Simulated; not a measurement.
**Electron scattering at the Σ3 (111) boundary in fcc Rh**

How much does the Σ3 (111) boundary in fcc Rh reflect electrons?

Method: plane-wave DFT, LDA, PAW files; relaxation of a bicrystal slab with its lowest layers held; PAW set soft_1, in the first sound run; inputs show where later runs differ.

## (1) Starting point

The cell holds 9 atoms: 9 Rh. Cell: a = 2.689 Å, b = 2.689 Å, c = 28.566 Å, α = 90.0°, β = 90.0°, γ = 120.0°. It derives from Rh. built on the (1 1 1) plane; 1 overlapping atoms removed and the grains opened by 0 Å. Vacuum lies along c.

## (2) Relaxing the bicrystal

The boundary is built by mirroring the lower grain in the boundary plane and removing any atoms that overlap. A thin bicrystal slab is relaxed first, with the lowest layers held and the upper grain free to shift and open.

The input, input.yaml:

```yaml
crystal:
  lattice:
    - [2.6891977995, 0.0, 0.0]
    - [-1.3445988998, 2.3289136102, 0.0]
    - [0.0, 0.0, 28.5657664704]
  atoms:
    - { symbol: Rh, position: [0.9999999999, 1.0, 0.1750346872] }
    - { symbol: Rh, position: [0.3333333333, 0.6666666666, 0.2519001483] }
    - { symbol: Rh, position: [0.6666666666, 0.3333333333, 0.3287656093] }
    - { symbol: Rh, position: [0.0, 0.0, 0.4056310703] }
    - { symbol: Rh, position: [0.6666666666, 0.3333333333, 0.4824965313] }
    - { symbol: Rh, position: [0.3333333333, 0.6666666666, 0.5593619923] }
    - { symbol: Rh, position: [0.9999999999, 1.0, 0.6362274533] }
    - { symbol: Rh, position: [0.6666666666, 0.3333333333, 0.7130929143] }
    - { symbol: Rh, position: [0.3333333332, 0.6666666666, 0.7899583753] }
kpoints:
  mp_grid: { grid: [10, 10, 1] }
hamiltonian:
  xc: lda
  pseudopotentials: { kind: paw, paw: { folder: soft_1 }, xc_functional: pbe }
scf:
  occupations: { method: fermi_dirac, width: 0.1 }
relax:
  f_tol: 0.03
  max_steps: 80
  constraints: [{ sites: [0, 1] }]
```

Launch:

```bash
$ dft run input.yaml --threads 4 --pin off --max-ram 15360MiB --backend cpu --events-out ev --progress --plain --runs-dir out
```

Numbers of over 12 decimals in the logs are rounded to 6 here.

What it wrote:

```text
Engine: dft, aarch64-unknown-linux-gnu
Pseudopotentials: kind: paw
Pseudopotential: Rh, paw, valence charge 17, recommended cutoff 420 eV (normal), soft_1/Rh.paw
Functional definition: SPW92
  exchange = slater_x
  correlation = pw_c
Crystal: 9 atoms, lattice volume = 178.905 Å³
Basis set: ecut = 420 eV, 3545 PW (Γ)
Bands: 92, of which v1, the nominal top of the filled ones, is band 77 counted from 1 (76 counted from 0)
Symmetry: 6 space group operations
Space group: P3m1 (ITA 156), of the structure as read, at distance tolerance 5.6e-5 Å
k-points: 14 of 100 (time reversal used)
Non-local potential: Rh, projectors of the file, l = 0: 3, l = 1: 2, l = 2: 2, l = 3: 1
PAW form: soft (Blöchl's): semilocal exchange-correlation on the pseudo side does not see the compensation charge
PAW frozen core: Rh, regenerated for the run's functional, and the local potential with it (the file was generated under x = pbe(κ = 0.804, μ = 0.219515), c = pbe(β = 0.066725))
PAW one-centre angular grid: Rh, 590 points (default); XC on 64 Gauss nodes
Initial density: superposition of atomic densities (neutral atoms: chi_scale 0, normalization atom)
Initial wavefunctions: pseudopotential atomic-orbital guess
Functional: x = slater, c = lda
SCF iter   1: F=—  HF=-56511.606918 eV  |F-HF|=—  |Δ(HF+E_count)|=         —  Δρ=9.95e-2  dr2=1.74e1  ethr=3.10e-3  ⟨swp⟩=6.5  Hψ=4749  notcnv=0  defer=12
preconditioner: auto → LDOS  [metal: Δε(μ)=0.019 eV  Ē_g=6.092 eV  σ=0.100 eV  W_gap=0.05  n_scr=24 (ndim 8)  ℏωp=25.0 eV  f_vac=0.278  D(μ)=11.19/eV (n_scr^D=144)  β→1.0]
SCF iter   2: F=—  HF=-56515.125072 eV  |F-HF|=—  |Δ(HF+E_count)|=    3.52e0  Δρ=1.30e-1  dr2=2.83e1  ethr=3.10e-3  ⟨swp⟩=3.2  Hψ=3474  notcnv=0  defer=20
SCF iter   3: F=—  HF=-56506.494663 eV  |F-HF|=—  |Δ(HF+E_count)|=    8.63e0  Δρ=2.64e-2  dr2=1.08e0  ethr=3.10e-3  ⟨swp⟩=2.2  Hψ=2752  notcnv=0  defer=25
SCF iter   4: F=—  HF=-56506.118609 eV  |F-HF|=—  |Δ(HF+E_count)|=   3.76e-1  Δρ=3.01e-3  dr2=8.39e-2  ethr=7.03e-4  ⟨swp⟩=3.7  Hψ=3133  notcnv=0  defer=25
SCF iter   5: F=—  HF=-56506.111520 eV  |F-HF|=—  |Δ(HF+E_count)|=   7.09e-3  Δρ=1.40e-3  dr2=1.30e-2  ethr=5.48e-5  ⟨swp⟩=2.0  Hψ=1769  notcnv=0  defer=25
SCF iter   6: F=—  HF=-56506.111173 eV  |F-HF|=—  |Δ(HF+E_count)|=   3.47e-4  Δρ=6.40e-4  dr2=5.14e-3  ethr=8.48e-6  ⟨swp⟩=2.0  Hψ=1697  notcnv=0  defer=25
SCF iter   7: F=—  HF=-56506.111003 eV  |F-HF|=—  |Δ(HF+E_count)|=   1.70e-4  Δρ=1.94e-4  dr2=9.16e-5  ethr=3.36e-6  ⟨swp⟩=2.1  Hψ=1841  notcnv=0  defer=25
SCF iter   8: F=-56506.110966 eV  HF=-56506.110981 eV  |F-HF|=1.53e-5  |Δ(HF+E_count)|=   2.15e-5  Δρ=4.33e-5  dr2=1.86e-5  ethr=1.47e-8  ⟨swp⟩=5.9  Hψ=4879  notcnv=0
SCF 1 converged in 8 iterations: F = -56506.110966 eV  dr2 = 1.86e-5
  greatest PAW one-centre occupation: 0.998 electrons in one spin orbital (limit 2), on the Rh atom at site 6 (counted from 0), in its partial waves of l = 0
relax step   1: F+E_penalty+E_count = -56506.11096613 eV  Δ(F+E_penalty+E_count) = +0.000e0 eV  max|allowed force component| = 7.835e-1 eV/Å  Δτ_max = 0.0000 Å  (8 SCF iters, dr2 threshold 2.25e-5 eV, accepted)
Initial density: handed on by an earlier stage of this run
Initial wavefunctions: those handed on with the density
SCF iter   1: F=—  HF=-56506.255206 eV  |F-HF|=—  |Δ(HF+E_count)|=         —  Δρ=1.84e-2  dr2=6.17e0  ethr=3.10e-3  ⟨swp⟩=5.1  Hψ=3339  notcnv=0  defer=12
preconditioner: auto → LDOS  [metal: Δε(μ)=0.047 eV  Ē_g=5.970 eV  σ=0.100 eV  W_gap=0.12  n_scr=24 (ndim 8)  ℏωp=25.0 eV  f_vac=0.285  D(μ)=13.37/eV (n_scr^D=170)  β→1.0]
SCF iter   2: F=—  HF=-56506.195637 eV  |F-HF|=—  |Δ(HF+E_count)|=   5.96e-2  Δρ=5.38e-3  dr2=9.10e-2  ethr=3.10e-3  ⟨swp⟩=1.6  Hψ=1506  notcnv=0  defer=22
SCF iter   3: F=—  HF=-56506.186376 eV  |F-HF|=—  |Δ(HF+E_count)|=   9.26e-3  Δρ=4.34e-3  dr2=4.02e-2  ethr=5.95e-5  ⟨swp⟩=2.7  Hψ=2694  notcnv=0  defer=24
SCF iter   4: F=—  HF=-56506.176792 eV  |F-HF|=—  |Δ(HF+E_count)|=   9.58e-3  Δρ=9.14e-4  dr2=4.58e-3  ethr=2.63e-5  ⟨swp⟩=2.4  Hψ=2426  notcnv=0  defer=24
SCF iter   5: F=—  HF=-56506.176279 eV  |F-HF|=—  |Δ(HF+E_count)|=   5.13e-4  Δρ=3.93e-4  dr2=1.21e-3  ethr=2.99e-6  ⟨swp⟩=2.9  Hψ=2130  notcnv=0  defer=24
SCF iter   6: F=—  HF=-56506.176229 eV  |F-HF|=—  |Δ(HF+E_count)|=   4.99e-5  Δρ=1.67e-4  dr2=1.43e-4  ethr=7.93e-7  ⟨swp⟩=1.7  Hψ=1492  notcnv=0  defer=24
SCF iter   7: F=-56506.176219 eV  HF=-56506.176226 eV  |F-HF|=6.97e-6  |Δ(HF+E_count)|=   3.17e-6  Δρ=3.20e-5  dr2=7.92e-6  ethr=2.51e-8  ⟨swp⟩=3.6  Hψ=4941  notcnv=0
SCF 2 converged in 7 iterations: F = -56506.176219 eV  dr2 = 7.92e-6
  greatest PAW one-centre occupation: 0.998 electrons in one spin orbital (limit 2), on the Rh atom at site 7 (counted from 0), in its partial waves of l = 0
relax step   2: F+E_penalty+E_count = -56506.17621921 eV  Δ(F+E_penalty+E_count) = -6.525e-2 eV  max|allowed force component| = 3.000e-1 eV/Å  Δτ_max = 0.1944 Å  (7 SCF iters, dr2 threshold 3.84e-5 eV, accepted)
SCF iter   1: F=—  HF=-56506.394509 eV  |F-HF|=—  |Δ(HF+E_count)|=         —  Δρ=2.50e-2  dr2=8.38e0  ethr=3.10e-3  ⟨swp⟩=6.0  Hψ=3667  notcnv=0  defer=14
preconditioner: auto → LDOS  [metal: Δε(μ)=0.031 eV  Ē_g=6.024 eV  σ=0.100 eV  W_gap=0.08  n_scr=24 (ndim 8)  ℏωp=25.0 eV  f_vac=0.290  D(μ)=13.18/eV (n_scr^D=170)  β→1.0]
SCF iter   2: F=—  HF=-56506.264523 eV  |F-HF|=—  |Δ(HF+E_count)|=   1.30e-1  Δρ=8.37e-3  dr2=4.82e-1  ethr=3.10e-3  ⟨swp⟩=2.0  Hψ=1609  notcnv=0  defer=22
SCF iter   3: F=—  HF=-56506.235978 eV  |F-HF|=—  |Δ(HF+E_count)|=   2.85e-2  Δρ=6.26e-3  dr2=1.33e-1  ethr=3.15e-4  ⟨swp⟩=2.6  Hψ=2460  notcnv=0  defer=22
SCF iter   4: F=—  HF=-56506.214681 eV  |F-HF|=—  |Δ(HF+E_count)|=   2.13e-2  Δρ=1.29e-3  dr2=8.19e-3  ethr=8.70e-5  ⟨swp⟩=2.5  Hψ=2332  notcnv=0  defer=22
SCF iter   5: F=—  HF=-56506.213030 eV  |F-HF|=—  |Δ(HF+E_count)|=   1.65e-3  Δρ=3.50e-4  dr2=7.35e-4  ethr=5.35e-6  ⟨swp⟩=2.9  Hψ=2346  notcnv=0  defer=22
SCF iter   6: F=—  HF=-56506.213035 eV  |F-HF|=—  |Δ(HF+E_count)|=   5.29e-6  Δρ=1.61e-4  dr2=2.02e-4  ethr=4.80e-7  ⟨swp⟩=1.9  Hψ=1682  notcnv=0  defer=22
SCF iter   7: F=—  HF=-56506.213037 eV  |F-HF|=—  |Δ(HF+E_count)|=   1.29e-6  Δρ=6.25e-5  dr2=1.85e-5  ethr=1.32e-7  ⟨swp⟩=1.4  Hψ=1313  notcnv=0  defer=22
SCF iter   8: F=-56506.213035 eV  HF=-56506.213036 eV  |F-HF|=8.37e-7  |Δ(HF+E_count)|=   6.22e-7  Δρ=1.59e-5  dr2=1.03e-6  ethr=3.68e-9  ⟨swp⟩=5.0  Hψ=4655  notcnv=0
SCF 3 converged in 8 iterations: F = -56506.213035 eV  dr2 = 1.03e-6
relax step   3: F+E_penalty+E_count = -56506.21303528 eV  Δ(F+E_penalty+E_count) = -3.682e-2 eV  max|allowed force component| = 5.454e-2 eV/Å  Δτ_max = 0.1925 Å  (8 SCF iters, dr2 threshold 5.62e-6 eV, accepted)
SCF iter   1: F=—  HF=-56506.213319 eV  |F-HF|=—  |Δ(HF+E_count)|=         —  Δρ=5.06e-4  dr2=2.73e-3  ethr=2.08e-5  ⟨swp⟩=2.0  Hψ=2173  notcnv=0  defer=23
preconditioner: auto → LDOS  [metal: Δε(μ)=0.053 eV  Ē_g=6.017 eV  σ=0.100 eV  W_gap=0.13  n_scr=24 (ndim 8)  ℏωp=25.0 eV  f_vac=0.290  D(μ)=12.99/eV (n_scr^D=170)  β→1.0]
SCF iter   2: F=—  HF=-56506.213288 eV  |F-HF|=—  |Δ(HF+E_count)|=   3.03e-5  Δρ=1.75e-4  dr2=1.92e-4  ethr=1.79e-6  ⟨swp⟩=1.3  Hψ=1488  notcnv=0  defer=23
SCF iter   3: F=—  HF=-56506.213275 eV  |F-HF|=—  |Δ(HF+E_count)|=   1.36e-5  Δρ=1.56e-4  dr2=9.11e-5  ethr=1.26e-7  ⟨swp⟩=3.4  Hψ=2754  notcnv=0  defer=23
SCF iter   4: F=—  HF=-56506.213259 eV  |F-HF|=—  |Δ(HF+E_count)|=   1.53e-5  Δρ=2.48e-5  dr2=5.46e-6  ethr=5.96e-8  ⟨swp⟩=2.1  Hψ=1867  notcnv=0  defer=23
SCF iter   5: F=—  HF=-56506.213259 eV  |F-HF|=—  |Δ(HF+E_count)|=   5.37e-7  Δρ=9.19e-6  dr2=1.08e-6  ethr=3.57e-9  ⟨swp⟩=2.2  Hψ=1977  notcnv=0  defer=23
SCF iter   6: F=-56506.213259 eV  HF=-56506.213259 eV  |F-HF|=6.73e-8  |Δ(HF+E_count)|=   9.48e-9  Δρ=3.09e-6  dr2=7.19e-8  ethr=6.54e-11  ⟨swp⟩=4.3  Hψ=5089  notcnv=0
SCF 4 converged in 6 iterations: F = -56506.213259 eV  dr2 = 7.19e-8
relax step   4: F+E_penalty+E_count = -56506.21325887 eV  Δ(F+E_penalty+E_count) = -2.236e-4 eV  max|allowed force component| = 8.398e-3 eV/Å  Δτ_max = 0.0046 Å  (6 SCF iters, accepted)
SCF converged after 6 iterations
Free energy (F): -56506.213259 eV
Harris-Foulkes:  -56506.213259 eV  (|F-HF|=6.73e-8)
Internal energy: -56505.782853 eV  (E = F + TS)
E sigma→0 (E₀):  -56505.998056 eV
Entropy (-TS):   -0.430406 eV (-47.823 meV/atom)
Fermi energy:    13.599848 eV
--- Per-component energies (eV) ---
  E_band       = -2100.482424
  E_kinetic    = 4837.607225
  E_local      = -182995.561866  (includes V_loc(G=0)·N_el)
  E_nonlocal   = 2738.599824
  E_hartree    = 89111.813556
  E_xc         = -1805.184069
  E_vxc        = -2274.584924  (∫ρ·V_xc dr)
  E_paw        = -31322.601610  (= ΣΔE_a)
  E_vpaw       = -2630.194841  (= ΣTr[D̂ρ^β])
  E_aug_tail   = 0.000042  (compensation charges beyond the density's cutoff)
  E_ewald      = 62923.941707
  E_core_change = 5.602337  (= ΣΔE_core)
  E_smearing   = -0.430406  (= −TS)
  E_closure    = 0.000000  (closes the sum)
  Σ components = -56506.213259   (vs F -56506.213259, Δ=0.00e0)
--- Forces (eV/Å), atoms counted from 1 ---
  atom   1  Rh     0.00000000     0.00000000     0.70994267
  atom   2  Rh    -0.00000000     0.00000000    -0.70873595
  atom   3  Rh    -0.00000000     0.00000000    -0.00791269
  atom   4  Rh    -0.00000000    -0.00000000     0.00839836
  atom   5  Rh     0.00000000     0.00000000    -0.00062850
  atom   6  Rh    -0.00000000    -0.00000000    -0.00152760
  atom   7  Rh    -0.00000000    -0.00000000     0.00420433
  atom   8  Rh     0.00000000     0.00000000    -0.00625455
  atom   9  Rh    -0.00000000     0.00000000     0.00267902
  max |Σ_I F_I| component: 1.65e-4 eV/Å
--- Relaxed structure (4 steps of the walk, 4 accepted, 0 SCFs on fresh bases) ---
  F+E_penalty+E_count = -56506.21325887 eV   max|allowed force component| = 8.398e-3 eV/Å
  atoms:
    - { symbol: Rh, position: [1.0, 1.0, 0.175035] }
    - { symbol: Rh, position: [0.333333, 0.666667, 0.2519001483] }
    - { symbol: Rh, position: [0.666667, 0.333333, 0.326280] }
    - { symbol: Rh, position: [-2.194603224133864e-17, -2.0559685639291833e-17, 0.402104] }
    - { symbol: Rh, position: [0.666667, 0.333333, 0.477673] }
    - { symbol: Rh, position: [0.333333, 0.666667, 0.552894] }
    - { symbol: Rh, position: [1.0, 1.0, 0.628696] }
    - { symbol: Rh, position: [0.666667, 0.333333, 0.703657] }
    - { symbol: Rh, position: [0.333333, 0.666667, 0.777323] }
```

Run time: 23 s. Hardware: 4 threads of Arm Neoverse V1, shared host; peak memory 0.62 GiB.

The steps of the relaxation:

```
step  energy less that of the first step (eV)  largest force component (eV/Å)
   1                                   0.0000                          0.7835
   2                                  -0.0653                          0.3000
   3                                  -0.1021                          0.0545
   4                                  -0.1023                          0.0084
```

Forces are held to the 6 operations that the run works with; a distortion that breaks them can't arise in this run.

The atoms that moved most (Å):

```
atom     dx     dy      dz  length
 Rh9  0.000  0.000  -0.361   0.361
 Rh8  0.000  0.000  -0.270   0.270
 Rh7  0.000  0.000  -0.215   0.215
 Rh6  0.000  0.000  -0.185   0.185
 Rh5  0.000  0.000  -0.138   0.138
 Rh4  0.000  0.000  -0.101   0.101
 Rh3  0.000  0.000  -0.071   0.071
```

Final coordinates:

```cif
data_structure
_symmetry_space_group_name_H-M 'P 1'
_symmetry_Int_Tables_number 1
_cell_length_a 2.6892
_cell_length_b 2.6892
_cell_length_c 28.5658
_cell_angle_alpha 90.000
_cell_angle_beta 90.000
_cell_angle_gamma 120.000
_cell_volume 178.90
loop_
_atom_site_label
_atom_site_type_symbol
_atom_site_fract_x
_atom_site_fract_y
_atom_site_fract_z
_atom_site_occupancy
Rh1 Rh 0.00000 0.00000 0.17503 1
Rh2 Rh 0.33333 0.66667 0.25190 1
Rh3 Rh 0.66667 0.33333 0.32628 1
Rh4 Rh 0.00000 0.00000 0.40210 1
Rh5 Rh 0.66667 0.33333 0.47767 1
Rh6 Rh 0.33333 0.66667 0.55289 1
Rh7 Rh 0.00000 0.00000 0.62870 1
Rh8 Rh 0.66667 0.33333 0.70366 1
Rh9 Rh 0.33333 0.66667 0.77732 1
```

Numbers from this step:

```
free energy             : -56506.2133 eV
energy at zero smearing : -56505.9981 eV
Fermi energy            : 13.60 eV
```

The largest force component on a free atom ends at 0.0084 eV/Å, under the tolerance of 0.03, after 4 steps.

(Continued in part 2 of 3.)

[Logs are printed without paths, hosts, clocks, repeated set-up lines and the standing remarks that a program may print on its own settings, such as how far it seeks lower states.]

[Hosts, paths, dates, database ids (printed as entryN), source tags and the programs' standing remarks are cut or masked in the printed files.]
